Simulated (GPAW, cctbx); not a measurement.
# Bonding in AlIr as X-rays see it

Question: by how much does bonding change the X-ray structure factors of AlIr, and what does a routine refinement make of it?

The structure was built from the caesium chloride structure type, with a starting volume within about 10 % of a database entry's, and then relaxed; it need not be the stable form. All numbers below are calculated.

### 1. Find the equilibrium geometry

The density hangs on the geometry, so cell and atoms are relaxed first, with the symmetry held. The cutoff is set higher than for the density because stress converges slowly with plane waves.

Settings: GPAW 26.7.0, PBE, 570 eV, 6×6×6 k-points, Fermi–Dirac width 0.1 eV, BFGS to 0.03 eV/Å.

```text
cell
1.0
     3.072902964    0.000000000    0.000000000
     0.000000000    3.072902964    0.000000000
     0.000000000    0.000000000    3.072902964
Al Ir
1 1
Direct
0.000000000 0.000000000 0.000000000
0.500000000 0.500000000 0.500000000
```

```console
$ OMP_NUM_THREADS=1 mpirun -n 4 gpaw python run.py > gpaw.log
```

```text
BFGS:    0      -14.865933        0.911823
BFGS:    1      -14.894517        0.568097
BFGS:    2      -14.911193        0.038887
BFGS:    3      -14.911333        0.000045
cell  3.0224 3.0224 3.0224  90.00 90.00 90.00
volume 27.608 A^3, largest force 0.000 eV/A, largest stress 0.00 GPa
```

After 3 steps the volume has changed by -4.9 % and the energy by -0.045 eV; the largest stress left is 0.00 GPa. It took 7 s on 4 cores of Intel(R) Xeon(R) Gold 6455B (Sapphire Rapids) (shared host), peak memory 0.69 GiB.

Relaxed structure: Pm-3m (no. 221), a = 3.0224 Å, b = 3.0224 Å, c = 3.0224 Å, α = 90.00°, β = 90.00°, γ = 90.00°.

```
atom  mult.    x    y    z
 Ir1      1  1/2  1/2  1/2
 Al1      1    0    0    0
```

### 2. The all-electron density

X-rays see the whole electron density, so the PAW density is rebuilt with its core regions. Subtracting spherical free atoms from the same code cancels the cores and leaves the deformation density Δρ, the part due to bonding.

Settings: PBE, 450 eV, 8×8×8 k-points, Fermi–Dirac width 0.1 eV; primitive cell of 2 atoms.

```console
$ OMP_NUM_THREADS=1 mpirun -n 4 gpaw python run.py > gpaw.log
```

```text
|iter:   1|       0s |  -14.869816 | +0.38 |       |
|iter:   2|       1s |  -14.875159 | -2.36 | -1.35 |
|iter:   3|       1s |  -14.898202 | -2.15 | -1.38 |
...
|iter:   6|       1s |  -14.906019c| -4.49 | -2.68 |
|iter:   7|       1s |  -14.906017c| -6.76 | -3.99 |
|iter:   8|       1s |  -14.906018c| -7.78c| -4.36c|
```

```text
grid (30, 30, 30)  electrons 90.000  moved by bonding 0.400 e
deformation density beyond 0.5 A of the nuclei: max 0.168, min -0.291 e/A^3
atom        x       y       z   Voronoi charge  moment
Ir1    0.5000  0.5000  0.5000     -0.115       0.00
Al2    0.0000  0.0000  0.0000      0.115       0.00
mean inner potential of superposed free atoms 30.137 V
total magnetic moment 0.000 muB
```

Deformation density in a plane through the shortest contact of the Ir atom at the origin, in 0.01 e/Å³ (clipped at ±99); x from -1.6 to 4.2 Å, y from 2.4 down to -2.4 Å:

```text
  .  14   6   4  -2  -5   .   .  -6   0   4   9   .   .   .  12
-16 -15  -1   3  -1  -6  -4  -6  -6   0   2   1   8   6 -27  -5
 -3  -6   1   3   2  -1  -3  -5  -3   0   2   2   5   4  -7  -3
  2   2   3   1   2   4   3   1   0  -1   0   1   3   3   2   3
  2   3  -2 -10   1   8   2   2   1  -3  -5  -5  -2   1   3   2
  0   3  -1 -20   .   7   3   2   1  -5  -6   .  -6  -3   2   1
  0   4   9   .   .   .  13   4   1  -5   .   .   .  -4   3   5
  0   3   2   7   . -26  -3   2   1  -4  -5   .  -7  -4   2   2
  0   2   2   6   6 -10  -4   2   3   0  -3  -5  -5  -2   1   2
  0   0   2   4   3   1   3   3   2   3   3   1   0  -1   0   1
 -2  -5  -4  -1   1   3   2  -5  -6   6   4   2   1  -1  -4  -4
 -5  -7  -4  -6  -3   2   1  -9 -24  13   6   1   2  -2  -7  -5
 -5   .   .   .  -4   3   4  15   .   .  14   6   4  -2  -5   .
```

Atoms in or within 0.15 Å of the plane: Ir (0.0, 0.0), Al (2.6, 0.0) Å. Dots mark points within about 0.45 Å of a nucleus; large values next to them are atomic features.

Ir gains most (-0.12 e) and Al loses most (+0.12 e), as electronegativity suggests. Along the shortest contact from the Ir atom at the map's origin, Ir–Al at 2.62 Å, Δρ is +0.04 e/Å³ at the midpoint and highest, +0.16, 0.57 Å from Ir (points within 0.5 Å of a nucleus left out): little piles up between the atoms, as is usual in a metallic crystal, which this run finds. At the midpoints of other shortest contacts it is +0.03 (Ir–Ir, 3.02 Å) and -0.01 (Al–Al, 3.02 Å) e/Å³. Point values carry grid noise of about 0.01 e/Å³. The run needed 8 iterations, 3.8 s.

### 3. Structure factors

The Fourier components of Δρ, added to those of the free atoms, give the static X-ray structure factors; the Mott–Bethe relation turns them into the Fourier components V of the potential that fast electrons feel.

```text
static structure factors of the conventional cell: F in electrons, V (Mott-Bethe) in volts
   h  k  l      d  |F| table  |F| free   |F| DFT   change   |V| free  |V| DFT  change %
   0  1  0  3.0224    58.144    58.084    58.187    0.103     8.972    8.816     -1.7
   0  1  1  2.1372    71.255    71.172    71.028   -0.144    14.277   14.385      0.8
   1  1  1  1.7450    50.694    50.641    50.634   -0.008     6.753    6.757      0.1
   0  2  0  1.5112    63.188    63.114    63.000   -0.114    10.193   10.236      0.4
   0  2  1  1.3517    46.031    46.013    45.985   -0.027     5.456    5.464      0.2
   1  2  1  1.2339    57.674    57.615    57.684    0.068     8.185    8.168     -0.2
   0  2  2  1.0686    53.439    53.390    53.453    0.063     6.940    6.928     -0.2
   1  2  2  1.0075    40.181    40.171    40.194    0.023     4.015    4.011     -0.1
   0  3  0  1.0075    40.181    40.171    40.032   -0.138     4.015    4.039      0.6
   0  3  1  0.9558    50.014    49.968    49.909   -0.059     6.071    6.080      0.1
   1  3  1  0.9113    38.126    38.107    38.063   -0.045     3.570    3.576      0.2
```

The largest X-ray change is -0.14 e on 011, 0.2 % of |F|. For electrons V goes as (Z − F)/g², so a change of F counts against Z − F, which is small at low angle and wherever the atoms' terms cancel: |V| of 010 moves by -1.7 % (8.97 to 8.82 V) against +0.2 % in |F|. The last three rows still change by up to 0.14 e, so the effect has not died out in this range. The tabulated Hartree–Fock atoms differ from the free DFT atoms by up to 0.08 e, so the choice of reference atom matters too.

### 4. What a spherical-atom refinement makes of it

Routine crystallography fits spherical atoms. To see the bias, intensities are simulated from tabulated atoms plus the DFT change ΔF, so that bonding alone can misfit (1838 reflections of the full sphere, merged to the counts below, to 0.4 Å, 0.5 % proportional noise plus counting noise, assumed isotropic U as listed, Δρ smeared by the mean U) and refined with cctbx over different ranges.

| range | data | R1 | GooF | U Ir1 (true 0.0058) | U Al1 (true 0.0108) | largest shift (Å) | Δρ max, min (e/Å³) |
| --- | --- | --- | --- | --- | --- | --- | --- |
| all data | 71 | 0.0013 | 1.06 | 0.0058 | 0.0107 | 0.0000 | 0.17, -0.23 |
| low resolution, d > 0.84 | 12 | 0.0010 | 1.26 | 0.0058 | 0.0106 | 0.0000 | 0.08, -0.10 |
| high order, d < 0.75 | 56 | 0.0014 | 1.02 | 0.0058 | 0.0107 | 0.0000 | 0.31, -0.18 |
| occupancies free, d > 0.7 | 19 | 0.0012 | 1.24 | 0.0058 | 0.0102 | 0.0000 | 0.10, -0.16 |

With all data GooF is 1.06, so at this noise the bonding hardly shows; the top residual peak, near noise level, lies 1.51 Å from Al and 1.51 Å from Al, between them. No U is off by more than 3 s.u. at low resolution. Symmetry fixes every coordinate, so the shifts are zero by construction. With Ir1 held at 1 and the scale free, the other occupancies refine to Al1 0.994(0.005), within three s.u. of full.

### 5. Answer

Bonding moves 0.40 e in the primitive cell of AlIr and changes the structure factors of the conventional cell in the table above by at most 0.14 e (011, 0.2 %), and among reflections above 2 % of the strongest by up to 0.3 % (030). The shortest bond, Ir–Al, has Δρ = +0.04 e/Å³ at its midpoint, with no localised bond charge. With all data GooF is 1.06, so at this noise the bonding hardly shows. Limits: static density, frozen cores, no spin–orbit coupling.

[Outputs are excerpts: Python notices, other lines and further rows are left out; steps that failed or that the build refused (PBEsol, TPSS) are not shown.]

[Logs are printed without paths, hosts, clocks, repeated set-up lines and the standing remarks that a program may print on its own settings, such as how far it seeks lower states.]
